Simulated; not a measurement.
# Scatterers in a linear Ge chain, part 6 of 6

Wanted: T(E), conductance and thermopower of the chain with each of a few defects.

DFT RPBE, plane waves, PAW; relaxation of a chain's period (the session's first sound run).

So far, transmission at the energy nearest the Fermi level, one spin: step 5 (the open system, 14 atoms, defect one Ge replaced by Zn) 1.42; step 8 (transmission between the leads, 15 atoms, defect Li placed at the side, bridge …) 5.0e-4; step 11 (transmission, 15 atoms, defect S set into the chain) 2.24.

## Step 13: The same system on other settings: hamiltonian.xc = "revpbe"

This step: DFT revPBE, plane waves, PAW; transmission of a junction in a chain; changed: hamiltonian.xc = "revpbe".

System of this step: linear Ge chain, one Ge replaced by Zn. The cell holds 14 atoms: 13 Ge and 1 Zn. Cell: a = 7.500 Å, b = 7.500 Å, c = 33.273 Å, α = 90.0°, β = 90.0°, γ = 90.0°. Regions: held atoms, 7 atoms (7 Ge); free atoms, 7 atoms (6 Ge and 1 Zn). Vacuum lies along a and b. The structure's axis is c.

The atoms of the transmission run (one Ge replaced by Zn) are kept and the input is varied, to see whether the result depends on it. The ELF is not written this time.

Contents of input.yaml:

```yaml
crystal:
  lattice:
    - [7.5, 0.0, 0.0]
    - [0.0, 7.5, 0.0]
    - [0.0, 0.0, 33.2733796832]
  atoms:
    - { symbol: Ge, position: [0.5, 0.5, 0.0] }
    - { symbol: Ge, position: [0.5, 0.5, 0.07135129] }
    - { symbol: Ge, position: [0.5, 0.5, 0.142702579] }
    - { symbol: Ge, position: [0.5, 0.5, 0.214053869] }
    - { symbol: Ge, position: [0.5, 0.5, 0.2859950261] }
    - { symbol: Ge, position: [0.5, 0.5, 0.3585824348] }
    - { symbol: Ge, position: [0.5, 0.5, 0.4267076721] }
    - { symbol: Zn, position: [0.5, 0.5, 0.5] }
    - { symbol: Ge, position: [0.5, 0.5, 0.5732923279] }
    - { symbol: Ge, position: [0.5, 0.5, 0.6414175652] }
    - { symbol: Ge, position: [0.5, 0.5, 0.7140049739] }
    - { symbol: Ge, position: [0.5, 0.5, 0.785946131] }
    - { symbol: Ge, position: [0.5, 0.5, 0.857297421] }
    - { symbol: Ge, position: [0.5, 0.5, 0.92864871] }
kpoints:
  mp_grid: { grid: [1, 1, 4] }
scf:
  occupations: { method: fermi_dirac, width: 0.05 }
hamiltonian:
  xc: revpbe
output:
  transmission:
    e_range: [-2, 2]
    de: 0.035
    kmesh: [1, 1]
    reduced_basis: true
    leads: [[13, 0]]
  dos: { projected: true, e_range: [-4, 3] }
  write_potential: true
  write_density: true
  volumetric_format: npy
```

On the command line:

```sh
$ dft run input.yaml --threads 4 --pin off --max-ram 8192MiB --backend cpu --events-out ev --progress --plain --runs-dir out
```

Numbers of over 12 decimals in the logs are rounded to 6 here.

What it wrote:

```text
[...]
Crystal: 14 atoms, lattice volume = 1871.628 Å³
Basis set: ecut = 420 eV, 36599 PW (Γ)
Bands: 117, of which v1, the nominal top of the filled ones, is band 97 counted from 1 (96 counted from 0)
Symmetry: 16 space group operations
[...]
k-points: 3 of 4
[...]
SCF iter   1: F=—  HF=-59191.408443 eV  |F-HF|=—  |Δ(HF+E_count)|=         —  Δρ=2.87e-3  dr2=9.35e-1  ethr=1.77e-3  ⟨swp⟩=6.0  Hψ=1269  notcnv=0
[...]
SCF iter  11: F=-59191.340887 eV  HF=-59191.340887 eV  |F-HF|=7.70e-9  |Δ(HF+E_count)|=   5.73e-9  Δρ=4.82e-7  dr2=1.55e-8  ethr=5.15e-11  ⟨swp⟩=10.0  Hψ=898  notcnv=0
SCF 1 converged in 11 iterations: F = -59191.340887 eV  dr2 = 1.55e-8
[...]
transmission: 42 of 252 steps passed
transmission: 84 of 252 steps passed
[...]
transmission: 252 of 252 steps passed
[...]
SCF converged after 11 iterations
Free energy (F): -59191.340887 eV
[...]
Internal energy: -59191.216253 eV  (E = F + TS)
E sigma→0 (E₀):  -59191.278570 eV
Entropy (-TS):   -0.124634 eV (-8.902 meV/atom)
Fermi energy:    -2.492119 eV
[...]
--- Band table (eV) ---
  k-point 0: bands = [... 93 lower, -3.0129, -2.9416, -2.8012, -2.8012, -2.3422, -2.3422, -2.0331, -2.0331, ... 16 higher]
  k-point 1: bands = [... 93 lower, -3.0527, -2.7485, -2.7485, -2.5465, -2.4084, -2.4084, -1.9599, -1.9599, ... 16 higher]
  k-point 2: bands = [... 93 lower, -3.0904, -2.6904, -2.6904, -2.4762, -2.4762, -2.1025, -1.8849, -1.8849, ... 16 higher]
--- Transmission ---
  basis      : 497 plane waves across, 42 finite elements along
  points     : 1, standing for a mesh of 1 x 1
[...]
filled         : 17.5 meV under the level at which it is neutral
    channels       : 3.000000e0 a spin
[...]
junction   : crystal 0 to crystal 0, 0.49 to 31.39 Å
    transmission   : 1.422041e0 a spin
[...]
conductance    : 1.9522e14 S/m² at 300 K (1.9516e14 on every other energy)
[...]
resistance     : 2.7025e-3 Ω µm² beyond half of each lead's own
```

It took 24 s on 4 threads of Intel Xeon Platinum 8559C (Emerald Rapids), shared host; peak memory 3.5 GiB.

Numbers from this step:

```yaml
energy_at_zero_smearing: -59191.2786 eV
transmission_at_the_energy_nearest_the_fermi_level_one_spin: 1.422
step_of_the_lead_s_hamiltonian: 64.7 meV
conductance_of_the_junction: 1.417 G₀
```

Transmission, one spin against energy, zero at the Fermi level:

| energy (eV) | transmission, one spin |
| --- | --- |
| -2.000 | 0.686 |
| -1.790 | 0.704 |
| -1.615 | 0.716 |
| -1.405 | 0.729 |
| -1.195 | 0.741 |
| -0.985 | 0.823 |
| -0.810 | 1.13 |
| -0.600 | 1.13 |
| -0.390 | 1.23 |
| -0.215 | 1.40 |
| -0.110 | 1.44 |
| -0.005 | 1.42 |
| 0.205 | 1.33 |
| 0.415 | 1.29 |
| 0.590 | 1.31 |
| 0.800 | 1.36 |
| 1.010 | 1.44 |
| 1.185 | 1.53 |
| 1.395 | 1.68 |
| 1.605 | 1.89 |
| 1.815 | 2.16 |

The open channels of the lead, one spin by energy, zero at the Fermi level:

| energy (eV) | open channels of the lead, one spin |
| --- | --- |
| -2.000 | 1 |
| -1.895 | 1 |
| -1.790 | 1 |
| -1.685 | 1 |
| -1.615 | 1 |
| -1.510 | 1 |
| -1.405 | 1 |
| -1.300 | 1 |
| -1.195 | 1 |
| -1.090 | 1 |
| -0.985 | 3 |
| -0.915 | 3 |
| -0.810 | 3 |
| -0.705 | 3 |
| -0.600 | 3 |
| -0.495 | 3 |
| -0.390 | 3 |
| -0.285 | 3 |
| -0.215 | 3 |
| -0.110 | 3 |
| -0.005 | 3 |
| 0.100 | 3 |
| 0.205 | 3 |
| 0.310 | 3 |
| 0.415 | 3 |
| 0.485 | 3 |
| 0.590 | 3 |
| 0.695 | 3 |
| 0.800 | 3 |
| 0.905 | 3 |
| 1.010 | 3 |
| 1.115 | 3 |
| 1.185 | 3 |
| 1.290 | 3 |
| 1.395 | 3 |
| 1.500 | 3 |
| 1.605 | 3 |
| 1.710 | 3 |
| 1.815 | 3 |
| 1.885 | 3 |

It took 24 s against 24 s for the run it varies, and the conductance is 1.42 G₀ against 1.41 G₀.

The two runs compared:

| quantity | this run | the run it varies | difference |
| --- | --- | --- | --- |
| transmission at the energy nearest the Fermi level, one spin | 1.4220 | 1.4185 | 0.00355 |
| conductance of the junction (G₀) | 1.4173 | 1.4139 | 0.00341 |

## Step 14: Summary of results

| Item | Value |
| --- | --- |
| conductance of the perfect wire | 3.00 G₀ |
| conductance, one Ge replaced by Zn | 1.41 G₀ |
| thermopower, one Ge replaced by Zn | 1.80 μV/K |
| conductance, Li placed at the side, bridge site | 5.7e-4 G₀ (one error term of 73 %, so a rough value at best) |
| thermopower, Li placed at the side, bridge site | 80.9 μV/K (rough, as the conductance is) |
| conductance, S set into the chain | 2.24 G₀ |
| thermopower, S set into the chain | -0.309 μV/K |

In words: The lowest conductance comes with Li placed at the side, bridge site (5.7e-4 G₀) and the highest with S set into the chain (2.24 G₀). With one Ge replaced by Zn, 47 % of the conductance of that run's own lead (3.00 G₀) is left. With S set into the chain, 75 % of the conductance of that run's own lead (3.00 G₀) is left. Transport is coherent and elastic here: the atoms are frozen, so scattering by vibrations plays no part. With Li placed at the side, bridge site the wire is cut, so that conductance is tunnelling through vacuum and no measure of the defect's scattering. In 4 runs the program finds the step of the lead's Hamiltonian too large, so longer leads may change the transmission. The box is narrow for bonds this long, so the chain feels its sideways images. One term of the program's error estimate for a conductance, of a junction or of the perfect wire, reaches 73 % in this session. A cell with an odd number of electrons ran without spin; a level of the scatterer near the Fermi level could split if spin were allowed. The program marked the mesh across the current as unconverged: one point across may be too few, as where atoms come near their images or a face has no vacuum. The lead's cell of one atom keeps the chain straight and evenly spaced; a zigzag or dimerised form may lie lower. A relaxation stopped at its step or time limit before it met its force limit, and the later steps went on from its last geometry, which is not a minimum.

[Logs are printed without paths, hosts, clocks, repeated set-up lines and the standing remarks that a program may print on its own settings, such as how far it seeks lower states.]

[Hosts, paths, dates, database ids (printed as entryN), source tags and the programs' standing remarks are cut or masked in the printed files.]
